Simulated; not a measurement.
# SnSe2 (1T monolayer): the gap up the ladder of methods

Which level of theory is worth its cost for the gap of SnSe2 (1T monolayer)?

Calculated with an electronic-structure code; density functionals, hybrids and G0W0, plane waves, PAW.

## Step 1: The structure

The cell holds 3 atoms: 1 Sn and 2 Se. Cell: a = 3.773 Å, b = 3.773 Å, c = 29.600 Å, α = 90.0°, β = 90.0°, γ = 120.0°. Vacuum lies along c.

Coordinates:

```cif
data_structure
_symmetry_space_group_name_H-M 'P 1'
_symmetry_Int_Tables_number 1
_cell_length_a 3.7735
_cell_length_b 3.7735
_cell_length_c 29.6000
_cell_angle_alpha 90.000
_cell_angle_beta 90.000
_cell_angle_gamma 120.000
_cell_volume 365.01
loop_
_atom_site_label
_atom_site_type_symbol
_atom_site_fract_x
_atom_site_fract_y
_atom_site_fract_z
_atom_site_occupancy
Sn1 Sn 0.00000 0.00000 0.50000 1
Se2 Se 0.33333 0.66667 0.55375 1
Se3 Se 0.66667 0.33333 0.44625 1
```

The structure was relaxed with PBEsol-D3(BJ). The runs that relaxed it are not among those shown. The Coulomb interaction is cut off across the vacuum.

## Step 2: PBEsol on the 6×6×1 mesh

The cheap functional maps the bands first; the places of the edges decide which points the dearer methods must see.

This step: DFT, PBEsol, plane waves, PAW; PAW set soft_1.

input.yaml reads:

```yaml
crystal:
  lattice:
    - [3.7734635746, 0.0, 0.0]
    - [-1.8867317873, 3.2679153158, 0.0]
    - [0.0, 0.0, 29.6]
  atoms:
    - { symbol: Sn, position: [0.0, 0.0, 0.5] }
    - { symbol: Se, position: [0.3333333333, 0.6666666667, 0.5537491914] }
    - { symbol: Se, position: [0.6666666667, 0.3333333333, 0.4462508086] }
  periodic: [true, true, false]
kpoints:
  mp_grid: { grid: [6, 6, 1] }
  band_path:
    path:
      - [0, 0, 0]
      - [0.5, 0, 0]
      - [0.3333333333333, 0.3333333333333, 0]
      - [0, 0, 0]
    npoints: 10
hamiltonian:
  xc: pbesol
  pseudopotentials: { kind: paw, paw: { folder: soft_1 }, xc_functional: pbe }
scf:
  occupations: { method: fermi_dirac, width: 0.02 }
  n_extra_bands: 5
output:
  eigenvalues: true
  write_density: true
  write_potential: true
  elf: true
  volumetric_format: npy
```

On the command line:

```sh
$ dft run input.yaml --threads 8 --pin off --max-ram 17510MiB --backend cpu --events-out ev --progress --plain --runs-dir out
```

Numbers of over 12 decimals in the logs are rounded to 6 here.

Output:

```text
scf.n_extra_bands = 5 over 23 filled bands (N_el = 46.0): the run solves 28 bands
Engine: dft, aarch64-unknown-linux-gnu
Pseudopotentials: kind: paw
Pseudopotential: Sn, paw, valence charge 14, recommended cutoff 420 eV (normal), soft_1/Sn.paw
Pseudopotential: Se, paw, valence charge 16, recommended cutoff 420 eV (normal), soft_1/Se.paw
Functional definition: PBEsol
  exchange = pbesol_x
  correlation = pbesol_c
Crystal: 3 atoms, lattice volume = 365.008 Å³
Basis set: ecut = 420 eV, 7167 PW (Γ)
Bands: 28, of which v1, the nominal top of the filled ones, is band 23 counted from 1 (22 counted from 0)
Symmetry: 12 space group operations
Space group: P-3m1 (ITA 164), of the structure as read, at distance tolerance 7.1e-5 Å
k-points: 7 of 36
Non-local potential: Sn, projectors of the file, l = 0: 2, l = 1: 2, l = 2: 2, l = 3: 1
Non-local potential: Se, projectors of the file, l = 0: 2, l = 1: 2, l = 2: 3, l = 3: 1
PAW form: soft (Blöchl's): semilocal exchange-correlation on the pseudo side does not see the compensation charge
PAW frozen core: Sn, regenerated for the run's functional, and the local potential with it (the file was generated under x = pbe(κ = 0.804, μ = 0.219515), c = pbe(β = 0.066725))
PAW frozen core: Se, regenerated for the run's functional, and the local potential with it (the file was generated under x = pbe(κ = 0.804, μ = 0.219515), c = pbe(β = 0.066725))
PAW one-centre angular grid: Sn, 590 points (default); XC on 64 Gauss nodes
PAW one-centre angular grid: Se, 590 points (default); XC on 64 Gauss nodes
Initial density: superposition of atomic densities (neutral atoms: chi_scale 0, normalization atom)
Initial wavefunctions: pseudopotential atomic-orbital guess
Functional: x = pbesol(κ = 0.804, μ = 0.123457), c = pbesol(β = 0.046)
iter 1 solved again at ethr=2.06e-3 eV; its pass at ethr=3.10e-3 eV (dr2=9.46e-1 eV) is discarded
SCF iter   1: F=—  HF=-16799.521709 eV  |F-HF|=—  |Δ(HF+E_count)|=         —  Δρ=1.35e-2  dr2=9.36e-1  ethr=2.06e-3  ⟨swp⟩=1.1  Hψ=1571  notcnv=0
preconditioner: auto → Resta (q_TF=auto, 1.932 Å⁻¹)  ε∞=1.4  [insulator: Δε(μ)=1.062 eV  Ē_g=15.657 eV  σ=0.020 eV  W_gap=1.00  n_scr=24 (ndim 8)  ℏωp=9.9 eV  f_vac=0.764  D(μ)=0.00/eV (n_scr^D=0)  ε∞_Penn≈1.4  vacuum switching on, ρ_ref=1.8e-2 e/Å³]
SCF iter   2: F=—  HF=-16799.252546 eV  |F-HF|=—  |Δ(HF+E_count)|=   2.69e-1  Δρ=5.69e-3  dr2=1.25e-1  ethr=2.04e-3  ⟨swp⟩=4.3  Hψ=390  notcnv=0
SCF iter   3: F=—  HF=-16799.235878 eV  |F-HF|=—  |Δ(HF+E_count)|=   1.67e-2  Δρ=2.93e-3  dr2=3.10e-2  ethr=2.72e-4  ⟨swp⟩=3.4  Hψ=390  notcnv=0  defer=6
SCF iter   4: F=—  HF=-16799.231526 eV  |F-HF|=—  |Δ(HF+E_count)|=   4.35e-3  Δρ=8.27e-4  dr2=2.25e-3  ethr=6.73e-5  ⟨swp⟩=3.0  Hψ=307  notcnv=0  defer=6
SCF iter   5: F=—  HF=-16799.231456 eV  |F-HF|=—  |Δ(HF+E_count)|=   6.92e-5  Δρ=1.42e-4  dr2=4.10e-5  ethr=4.89e-6  ⟨swp⟩=3.0  Hψ=333  notcnv=0  defer=6
SCF iter   6: F=—  HF=-16799.231443 eV  |F-HF|=—  |Δ(HF+E_count)|=   1.37e-5  Δρ=4.58e-5  dr2=7.21e-6  ethr=8.92e-8  ⟨swp⟩=3.1  Hψ=420  notcnv=0  defer=6
SCF iter   7: F=—  HF=-16799.231442 eV  |F-HF|=—  |Δ(HF+E_count)|=   3.53e-7  Δρ=1.23e-5  dr2=2.72e-7  ethr=1.57e-8  ⟨swp⟩=3.0  Hψ=342  notcnv=0  defer=6
SCF iter   8: F=-16799.231443 eV  HF=-16799.231443 eV  |F-HF|=1.83e-8  |Δ(HF+E_count)|=   2.73e-7  Δρ=2.00e-6  dr2=7.70e-9  ethr=2.17e-10  ⟨swp⟩=12.0  Hψ=776  notcnv=0
SCF 1 converged in 8 iterations: F = -16799.231443 eV  dr2 = 7.70e-9
[...]
NSCF: frozen V_eff on 31 k-points
WARN: The output density's exchange-correlation potential varies sharply where the density is thin. Do not read a vacuum level from v_tot or v_xc, or from such a field of the output density. On a cell that repeats whose density bears no net charge and no dipole along the vacuum's axis use v_es (v_loc + v_h of the components); under efield.dipole_correction with no amplitude use v_es + v_field, which holds any externa [...]
SCF converged after 8 iterations
Free energy (F): -16799.231443 eV
Harris-Foulkes:  -16799.231443 eV  (|F-HF|=1.83e-8)
Internal energy: -16799.231443 eV  (E = F + TS)
E sigma→0 (E₀):  -16799.231443 eV
Fermi energy:    -5.551251 eV
--- Per-component energies (eV) ---
  E_band       = -1500.662733
  E_kinetic    = 390.982551
  E_local      = -96015.222852  (includes V_loc(G=0)·N_el)
  E_nonlocal   = -558.427169
  E_hartree    = 47823.914307
  E_xc         = -293.266165
  E_vxc        = -260.405936  (∫ρ·V_xc dr)
  E_paw        = -8470.758536  (= ΣΔE_a)
  E_vpaw       = -705.416681  (= ΣTr[D̂ρ^β])
  E_aug_tail   = -0.000481  (compensation charges beyond the density's cutoff)
  E_ewald      = 40321.245159
  E_core_change = 2.301743  (= ΣΔE_core)
  E_smearing   = -0.000000  (= −TS)
  E_closure    = 0.000000  (closes the sum)
  Σ components = -16799.231443   (vs F -16799.231443, Δ=0.00e0)
--- Band table (eV; the first three rows and the last of 7) ---
  k-point 0: bands = [... 19 lower, -6.3909, -6.3909, -5.9796, -5.9796, -4.2257, -2.8325, -1.2696, -1.2696, ... 1 higher]
  k-point 1: bands = [... 19 lower, -7.2801, -7.0882, -7.0074, -5.9280, -3.5782, -2.0587, -0.9297 (-0.9298°), -0.6963, ... 1 higher]
  k-point 2: bands = [... 19 lower, -8.3631, -7.9109, -6.7831, -6.1633, -4.6442, -1.7765, -0.6298, -0.1618, ... 1 higher]
  k-point 6: bands = [... 19 lower, -9.7811, -9.4107, -6.9066, -6.9066, -4.1227, -0.7468, -0.7468, 0.7409, ... 1 higher]
  ° read free of the cell's end (the report's vacuum.weakly_bound_levels)
```

Run time: 2.2 s. Hardware: 8 threads of Arm Neoverse V1, shared host; peak memory 0.73 GiB.

Numbers from this step:

```yaml
filled_bands: 23
gap: 0.7202 eV
valence_top_at: k = (0.100, 0.000, 0.000)
conduction_bottom_at: M
least_direct_gap: 1.108 eV
cell_height: 29.60 Å
thickness_between_outer_atoms: 3.182 Å
ionisation_potential_top_face: 5.909 eV
electron_affinity_top_face: 5.189 eV
```

The gap is indirect, with the least direct gap 0.39 eV higher.

## Step 3: PBEsol+SOC on the 6×6×1 mesh

Spin-orbit coupling can split or shift the edges; a non-collinear run measures by how much.

This step: DFT, PBEsol with spin-orbit coupling, plane waves, PAW; PAW set soft_1.

input.yaml reads:

```yaml
crystal:
  lattice:
    - [3.7734635746, 0.0, 0.0]
    - [-1.8867317873, 3.2679153158, 0.0]
    - [0.0, 0.0, 29.6]
  atoms:
    - { symbol: Sn, position: [0.0, 0.0, 0.5] }
    - { symbol: Se, position: [0.3333333333, 0.6666666667, 0.5537491914] }
    - { symbol: Se, position: [0.6666666667, 0.3333333333, 0.4462508086] }
  periodic: [true, true, false]
kpoints:
  mp_grid: { grid: [6, 6, 1] }
  band_path:
    path:
      - [0.0, 0.0, 0.0]
      - [0.5, 0.0, 0.0]
      - [0.3333333333, 0.3333333333, 0.0]
      - [0.1, 0.0, 0.0]
    npoints: 1
hamiltonian:
  xc: pbesol
  pseudopotentials: { kind: paw_fr, paw: { folder: soft_1 }, xc_functional: pbe }
scf:
  occupations: { method: fermi_dirac, width: 0.02 }
  n_extra_bands: 10
magnetization:
  noncollinear: true
  spin_orbit: true
output:
  eigenvalues: true
```

Output:

```text
[...]
non-collinear run that drives no moment, with spin-orbit: no starting moment large enough to seed its density (crystal.atoms[].spin), no starting occupations that ask for one, no magnetisation constraint and no magnetic field, so the semilocal B_xc is pinned to zero
Crystal: 3 atoms, lattice volume = 365.008 Å³
Basis set: ecut = 420 eV, 7167 PW (Γ)
Bands: 56, of which v1, the nominal top of the filled ones, is band 46 counted from 1 (45 counted from 0)
Symmetry: 12 space group operations + 12 with time reversal
[...]
k-points: 7 of 36
Projection manifold: j_resolved (fully-relativistic pseudo-atomic orbitals)
[...]
SCF iter   1: F=—  HF=-16801.922411 eV  |F-HF|=—  |Δ(HF+E_count)|=         —  Δρ=1.35e-2  dr2=9.24e-1  dr2_m=0.00e0 (ungated)  ethr=2.01e-3  |M|=0.00e0 ∫|m|=0.00e0 μB  |m|>n=0.0e0 m-floor=0.0e0 τ_xc=0.0e0  β_m=0.30  ⟨swp⟩=1.7  Hψ=1587  notcnv=0
[...]
Magnetization: |M| = 0.0000 μB,  M = (+0.0000, +0.0000, +0.0000) μB
Absolute magnetization: 0.0000 μB (∫|m|)
  site 0: m = (+0.0000, +0.0000, +0.0000) μB, |m| = 0.0000 μB  (R = 1.11 Å)
  site 1: m = (+0.0000, +0.0000, +0.0000) μB, |m| = 0.0000 μB  (R = 1.11 Å)
  site 2: m = (+0.0000, +0.0000, +0.0000) μB, |m| = 0.0000 μB  (R = 1.11 Å)
Free energy (F): -16801.640255 eV
[...]
Internal energy: -16801.640255 eV  (E = F + TS)
E sigma→0 (E₀):  -16801.640255 eV
Fermi energy:    -5.515798 eV
[...]
--- Band table (eV; the first three rows and the last of 7) ---
  k-point 0: bands = [... 42 lower, -6.1270, -6.1270, -5.8410, -5.8410, -4.2096, -4.2096, -2.8712, -2.8712, ... 6 higher]
  k-point 1: bands = [... 42 lower, -6.9575, -6.9575, -5.9174, -5.9174, -3.5743, -3.5743, -2.0910, -2.0910, ... 6 higher]
  k-point 2: bands = [... 42 lower, -6.8032, -6.8032, -6.1444, -6.1444, -4.6338, -4.6338, -1.7942, -1.7942, ... 6 higher]
  k-point 6: bands = [... 42 lower, -6.9403, -6.9403, -6.8698, -6.8698, -4.1165, -4.1165, -0.8382, -0.8382, ... 6 higher]
  ° read free of the cell's end (the report's vacuum.weakly_bound_levels)
[key lines of the parts left out:]
SCF converged after 8 iterations
```

Elapsed: 7.6 s, on 8 threads; peak memory 1.8 GiB.

Numbers from this step:

* gap: 0.6699 eV
* valence top at: Γ
* conduction bottom at: M
* least direct gap: 1.099 eV
* cell height: 29.60 Å
* thickness between outer atoms: 3.182 Å
* ionisation potential (top face): 5.841 eV
* electron affinity (top face): 5.171 eV

The gap stands −0.05 eV against PBEsol.

## Step 4: HSE06 on the 6×6×1 mesh

HSE06 mixes in a quarter of exact exchange at short range. Exchange couples all pairs of k points, which makes a full band path dear, so levels are read on the mesh and at chosen points.

This step: DFT, HSE06, plane waves, PAW; PAW set soft_1.

input.yaml, the sections that differ from step 3:

```yaml
hamiltonian:
  xc: hse06
  pseudopotentials: { kind: paw, paw: { folder: soft_1 } }
scf:
  occupations: { method: fixed }
  n_extra_bands: 5
# crystal, kpoints, output: as in step 3
# magnetization: removed
```

Output:

```text
[...]
davidson cushion auto → on  (no smearing: the cushion is to keep the highest requested band from converging to the state above it; pin scf.eigensolver.cushion to override)
Crystal: 3 atoms, lattice volume = 365.008 Å³
Basis set: ecut = 420 eV, 7167 PW (Γ)
Bands: 28, of which v1, the nominal top of the filled ones, is band 23 counted from 1 (22 counted from 0)
Symmetry: 12 space group operations
[...]
k-points: 7 of 36
[...]
k-point 0: bands = [... 19 lower, -6.9636, -6.9636, -6.4964, -6.4964, -3.9035, -2.4088, -0.8098, -0.8098, ... 1 higher]
  k-point 1: bands = [... 19 lower, -7.8977, -7.7109, -7.6057, -6.4405, -3.2595, -1.6508, -0.4931, -0.1851, ... 1 higher]
  k-point 2: bands = [... 19 lower, -9.0901, -8.6047, -7.3992, -6.6959, -4.3964, -1.3468, -0.2474, 0.3929, ... 1 higher]
  k-point 6: bands = [... 19 lower, -10.6180, -10.2242, -7.5122, -7.5122, -3.8360, -0.2814, -0.2814, 1.3286, ... 1 higher]
  the weakly bound empty levels are not read free of the cell's end (exact_exchange)
[key lines of the parts left out:]
Free energy (F): -16970.582735 eV
Fermi energy:    -6.440466 eV
```

Elapsed: 47 s, on 8 threads; peak memory 5.3 GiB.

This step gave:

```
gap                             : 1.428 eV
valence top at                  : k = (0.100, 0.000, 0.000)
conduction bottom at            : M
least direct gap                : 1.850 eV
ionisation potential (top face) : 6.422 eV
electron affinity (top face)    : 4.993 eV
```

The gap stands +0.71 eV against PBEsol.

## Step 5: G0W0@PBEsol, 6×6×1 mesh, 538 empty bands, screening to 75 eV, PAW set soft_1 files

G0W0 replaces the xc potential by the self-energy, built once from these orbitals. Only a window of levels is corrected, while the sums run over the empty bands that the input names. This step takes PAW set soft_1 files.

This step: G0W0 on PBEsol, plane waves, PAW; PAW set soft_1.

input.yaml reads:

```yaml
crystal:
  lattice:
    - [3.7734635746, 0.0, 0.0]
    - [-1.8867317873, 3.2679153158, 0.0]
    - [0.0, 0.0, 29.6]
  atoms:
    - { symbol: Sn, position: [0.0, 0.0, 0.5] }
    - { symbol: Se, position: [0.3333333333, 0.6666666667, 0.5537491914] }
    - { symbol: Se, position: [0.6666666667, 0.3333333333, 0.4462508086] }
  periodic: [true, true, false]
kpoints:
  mp_grid: { grid: [6, 6, 1] }
hamiltonian:
  xc: pbesol
  pseudopotentials: { kind: paw, paw: { folder: soft_1 }, xc_functional: pbe }
scf:
  occupations: { method: fixed }
  convergence: { dr2_threshold: 1.0e-10 }
gw:
  n_empty_bands: 538
  ecut_chi: 75.0
  qp_bands: [v2, c2]
  qp_kpoints: band_edges
  screening: { model: contour_deformation }
```

Output:

```text
[...]
Crystal: 3 atoms, lattice volume = 365.008 Å³
Basis set: ecut = 420 eV, 7167 PW (Γ)
Bands: 28, of which v1, the nominal top of the filled ones, is band 23 counted from 1 (22 counted from 0)
Symmetry: 12 space group operations
[...]
k-points: 7 of 36
[...]
1    25     -2.0587    -7.8939    -3.6849   -12.1722  0.7689    -1.4527    -1.4654  root
[...]
6    22     -6.9066   -16.8874     1.9831   -14.3898  0.6953    -7.4320    -7.4211  root
     6    23     -6.9066   -16.8874     1.9831   -14.3898  0.6953    -7.4320    -7.4211  root
     6    24     -4.1227   -11.0006    -3.1065   -14.7254  0.7325    -3.4905    -3.5044  root
     6    25     -0.7469    -7.9368    -4.0030   -12.5443  0.7465    -0.1240    -0.1424  root
[key lines of the parts left out:]
SCF converged after 10 iterations
Free energy (F): -16799.231443 eV
Fermi energy:    -5.927995 eV
```

The job ended after 2.4 min (8 threads; peak memory 5.7 GiB; 18 min of CPU time).

Numbers from this step:

- bands summed: 561
- plane waves in the screening matrix: 551
- G0W0 gap on the mesh: 1.715 eV
- k of the valence top: 0, 0.1667, 0
- k of the conduction bottom: 0, -0.5, 0
- starting gap on the mesh: 0.7391 eV
- least direct G0W0 gap on the computed points: 2.113 eV

The gap on the mesh goes from 0.74 eV to 1.72 eV, a correction of +0.98 eV. Between the two edge states, bare exchange in place of the xc potential would open the gap by 5.20 eV, and correlation takes back 4.23 eV.

## Step 6: Gap and cost by level

Times are wall times on 8 threads of Arm Neoverse V1, shared host, good to a factor of about two. G0W0 rows are gaps on the mesh, lowered by the amount that the mesh misses the start's edges, a rough step that assumes the same correction there, and left as they are where G0W0 moved an edge. Each GW time includes its own self-consistent start, and the row with a band path holds that path's cost.

| level | mesh | empty bands, cutoff | gap (eV) | least direct gap (eV) | time |
| --- | --- | --- | --- | --- | --- |
| PBEsol | 6×6×1 | - | 0.72 | 1.11 | 2.2 s |
| PBEsol+SOC | 6×6×1 | - | 0.67 | 1.10 | 7.6 s |
| HSE06 | 6×6×1 | - | 1.43 | 1.85 | 47 s |
| G0W0@PBEsol | 6×6×1 | 538, 75 eV | 1.70 | - | 2.4 min |

## Step 7: What came out

```yaml
pbesol: 0.72 eV
pbesol_soc: 0.67 eV
hse06: 1.43 eV
g0w0_pbesol: 1.70 eV (561 bands)
how_g0w0_is_read: gap on the mesh, lowered by the amount that the mesh misses the start's edges, a rough step that assumes the same correction there
known_limits: not at the basis limit; coarse mesh for a sheet; no spin-orbit coupling
```

No functional comes within 0.25 eV of G0W0@PBEsol. Of the functionals, HSE06 lies nearest G0W0@PBEsol (−0.27 eV), at 0.33 times its time. Spin-orbit coupling changes the PBEsol gap by −0.05 eV; only rows marked SOC hold it. Bands and cutoff are finite, so the gap is not at the basis limit. The miss can reach some tenths of an eV and take either sign; the mesh is an error of its own. The mesh in the plane is coarse for a sheet; gap and any exciton binding can still move on denser ones.

[Paths, hosts, dates, memory and timing lines, banners, echoed tables and standing remarks are left out of the program output.]

[Logs are printed without paths, hosts, clocks, repeated set-up lines and the standing remarks that a program may print on its own settings, such as how far it seeks lower states.]

[Runs of the session that timed out or met a known fault of the program may be left out.]

[Cells called generated may have been cut or substituted from an entry of the Crystallography Open Database or the Materials Project.]

[Hosts, paths, dates, database ids (printed as entryN), source tags and the programs' standing remarks are cut or masked in the printed files.]
